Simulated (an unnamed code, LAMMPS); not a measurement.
# Glassy 75P2O5-12Na2O-12BaO (mol %) (141 atoms): a short ab initio trajectory, part 3 of 3

Aim: follow glassy 75P2O5-12Na2O-12BaO (mol %) (141 atoms) for a short time with forces from DFT, then look at structure and electrons in the last frame.

unnamed code; Kohn-Sham DFT, PBE, PAW (set soft_2), plane waves.

The cell: 36 P, 6 Na, 3 Ba and 96 O. The quench rate of 25 K/ps is many orders above laboratory rates. The network of bonds at the start is that of the classical potential that made the cell. Only the Γ point is sampled, in a cell whose shortest periodic width is 13 Å. The levels lack spin–orbit coupling.

So far, density (g/cm³): step 4 (distances and neighbours late in the run) 2.69.

## Step 5: Single point at the last frame (continued)

Electrostatic potential energy in the ac plane at fractional y = 0.261, with atoms of P and Ba and O within 0.2 Å of it. With pseudopotentials it is smooth inside the atoms' cores, unlike the true potential.

Ten even steps from '0' (-48 eV) to '9' (10 eV), each cell a mean:
```
99999999999971000589999985224799999
99999999999984113689999998888999999
99999999999998762148999999999999999
99999999999999972027999999998777899
99999999999999997678899999975434689
99999999999888999988987899863112368
99999999986324799999987799863212478
99999999972000589999999999986434689
89999999984102689999999999998888898
57999999997446899999999999999999996
57899999995104999999999999999999987
02689999996326999999999999999987851
00589999999889999986788899999633530
24789999999999999997521379999744763
88999999999999999998200058999989988
99999999999999999998521379999999999
99999999999999999985457899999999999
99999999997789999961038999999999999
99999999962269999974369999999999999
97789999974479999987788999999999999
73259999999999999987788658999999999
86579999999999998546887436778999999
99999888999998875214999874113799999
99999889999985213558999971000689999
```
Columns run along a (12.5 Å; values clipped at the 3rd and 97th percentile), rows up along c (12.5 Å). Atoms in or near the plane, at fractional coordinates: P at (0.77, 0.02), P at (0.00, 0.48), P at (0.63, 0.39), P at (0.42, 0.97), P at (0.34, 0.67), Ba at (0.86, 0.74), O at (0.57, 0.26), O at (0.34, 0.54), O at (0.49, 0.86).

Valence density in the ac plane at fractional y = 0.261, with atoms of P and Ba and O within 0.2 Å of it. It is the smooth field of the valence electrons, not physical close to the nuclei.

Values in e/Å³, 13 rows by 16 columns, each cell a mean:
```
0.0 0.0 0.0 0.0 0.1 0.4 0.4 0.6 0.4 0.1 0.1 0.4 0.5 0.2 0.0 0.0
0.0 0.1 0.2 0.0 0.0 0.1 0.3 3.3 3.0 0.2 0.1 0.2 0.2 0.1 0.1 0.0
0.0 0.1 0.1 0.0 0.0 0.1 0.1 1.0 1.0 0.3 0.4 0.1 0.3 1.0 0.9 0.2
0.0 0.0 0.0 0.1 0.3 0.5 0.4 0.2 0.1 0.4 1.0 0.3 0.5 1.0 1.1 0.3
0.7 0.1 0.0 0.1 0.4 0.5 0.5 0.3 0.1 0.0 0.1 0.0 0.1 0.4 0.3 0.4
1.4 0.2 0.0 0.0 0.8 4.1 1.0 0.1 0.1 0.1 0.0 0.0 0.0 0.0 0.1 0.8
0.5 0.4 0.1 0.0 0.4 2.0 0.5 0.1 0.8 0.8 0.2 0.1 0.1 1.2 1.9 0.6
0.6 0.7 0.1 0.0 0.0 0.2 0.2 0.1 0.5 0.8 0.5 0.4 0.1 1.0 1.5 0.4
0.1 0.1 0.0 0.0 0.1 0.2 0.2 0.1 0.4 0.9 0.5 0.3 0.1 0.1 0.1 0.0
0.0 0.0 0.0 0.1 1.0 1.1 0.2 0.1 2.1 4.3 0.5 0.0 0.0 0.0 0.0 0.0
0.9 0.9 0.1 0.1 2.0 1.9 0.2 0.1 0.4 0.8 0.4 0.3 0.0 0.0 0.0 0.1
1.7 1.7 0.1 0.0 0.1 0.1 0.1 0.6 1.7 0.4 1.7 1.8 0.3 0.1 0.1 0.2
0.1 0.1 0.1 0.1 0.1 0.2 0.4 1.4 2.8 0.4 0.3 0.6 0.4 0.4 0.1 0.0
```
Columns run along a (12.5 Å), rows up along c (12.5 Å). Atoms in or near the plane, at fractional coordinates: P at (0.77, 0.02), P at (0.00, 0.48), P at (0.63, 0.39), P at (0.42, 0.97), P at (0.34, 0.67), Ba at (0.86, 0.74), O at (0.57, 0.26), O at (0.34, 0.54), O at (0.49, 0.86).

Mean Löwdin charges: Ba +1.83, Na +0.78, O -0.76, P +2.13 e (they miss 1.7 % of the electrons, so they add up to more than the cell's charge).

A closer look about O74, which has 1 bonded neighbour where the commonest count for O is 2: 14 atoms, nearest first, numbered in the order of the input, with positions taken from that point.

```
atom      x      y      z  distance (Å)  bonds  Löwdin charge (e)     Fx     Fy  Fz (eV/Å)
 O74   0.00   0.00   0.00          0.00      1              -0.75  -0.41  -1.00      -0.57
 P32   0.12  -1.26  -0.76          1.48      4               2.08   0.34  -2.92       0.84
 O82   1.07   1.16  -2.15          2.67      2              -0.75  -2.17  -1.99      -0.66
 O69   0.06  -1.22  -2.38          2.67      3              -0.68  -1.03   0.33       1.10
O132   1.45  -2.12  -0.73          2.67      2              -0.72   0.00   0.80       1.56
O113  -1.96   1.08   1.57          2.73      2              -0.84   0.61  -1.03       0.85
O118  -1.14  -2.40  -0.65          2.74      2              -0.71   0.08   1.11       1.23
  P4  -0.70   1.37   2.31          2.78      4               2.14   0.60   1.35       0.00
 O63   0.12   2.40   1.43          2.80      2              -0.71   0.48  -0.47       1.99
O133   1.98  -1.18   1.60          2.81      3              -0.74   0.66  -0.81       0.79
O119   0.30   0.18   2.86          2.88      2              -0.73  -1.37   1.68      -0.49
 P17  -0.12   0.18  -3.09          3.10      4               2.15   2.72   2.36       2.18
O104  -1.34   0.96  -2.95          3.38      3              -0.78  -1.57   0.19       0.18
 P29   1.13  -1.18   2.96          3.39      4               2.18  -0.59   0.98       0.28
```

The column of bonds counts only the pairs O-P within 2.11 Å, O-Na within 3.08 Å, O-Ba within 3.29 Å; other neighbours, such as metal atoms beside each other in a compound, aren't counted, and periodic images can show an atom twice.

## Step 6: Outcome

```
mean temperature, second half                                : 833.5 K
temperature swing, second half                               : 32.9 K
slope of the conserved energy against time, by least squares : -0.2584 meV/atom/ps
free energy per atom                                         : -769.3643 eV/atom
pressure                                                     : -1.328 GPa
r.m.s. force component                                       : 1.325 eV/Å
gap (highest filled to lowest empty level)             : 2.958 eV
wall time of the 2 DFT runs                                  : 28 min
```

In words: Over the second half of 82 fs the temperature averages 833 K with swings of 33 K r.m.s. The conserved energy stays within 0.16 meV/atom, peak to peak. The mean temperature of 833 K lies well off the 600 K of the input: without a thermostat, the energy that the start releases heats the cell. The count of bonds goes from 195 in the first frame to 198 in the last, by one set of cutoffs: 3 pairs passed out of them and 6 came within. The run spans 0.08 ps, too short for its means to be equilibrium values. With the cutoffs above, 67 % of Ba atoms have 6, 67 % of Na atoms have 6, 67 % of O atoms have 2 and 94 % of P atoms have 4 bonded neighbours. 52 % of the oxygens bridge two formers (P) and 48 % are non-bridging.

The highest filled and lowest empty levels differ by 2.96 eV (at Γ alone); a semilocal functional tends to put such gaps too low. In a disordered cell it changes from sample to sample, and tail or defect levels can set it.

Caveats: The network of bonds at the start is that of the classical potential that made the cell; in DFT 3 of its 195 bonded pairs passed out of the cutoffs and 6 came within them. The pressure of a single frame lacks the kinetic term, about 0.82 GPa here.

Measured cost of this study's runs, whether or not they are used above (BaNa2P12O32, 141 atoms), on shared hosts:

| program | run | level | k-mesh | cutoff | hardware | wall time |
| --- | --- | --- | --- | --- | --- | --- |
| unnamed code | dynamics of 82 steps | PBE | 1×1×1 | 420 eV | 4 threads of Arm Neoverse V2 | 27 min |
| unnamed code | SCF and DOS | PBE | 1×1×1 | 420 eV | 4 threads of Arm Neoverse V2 | 58 s |

[Logs are printed without paths, hosts, clocks, repeated set-up lines and the standing remarks that a program may print on its own settings, such as how far it seeks lower states.]

[Hosts, paths, dates, database ids (printed as entryN), source tags and the programs' standing remarks are cut or masked in the printed files.]
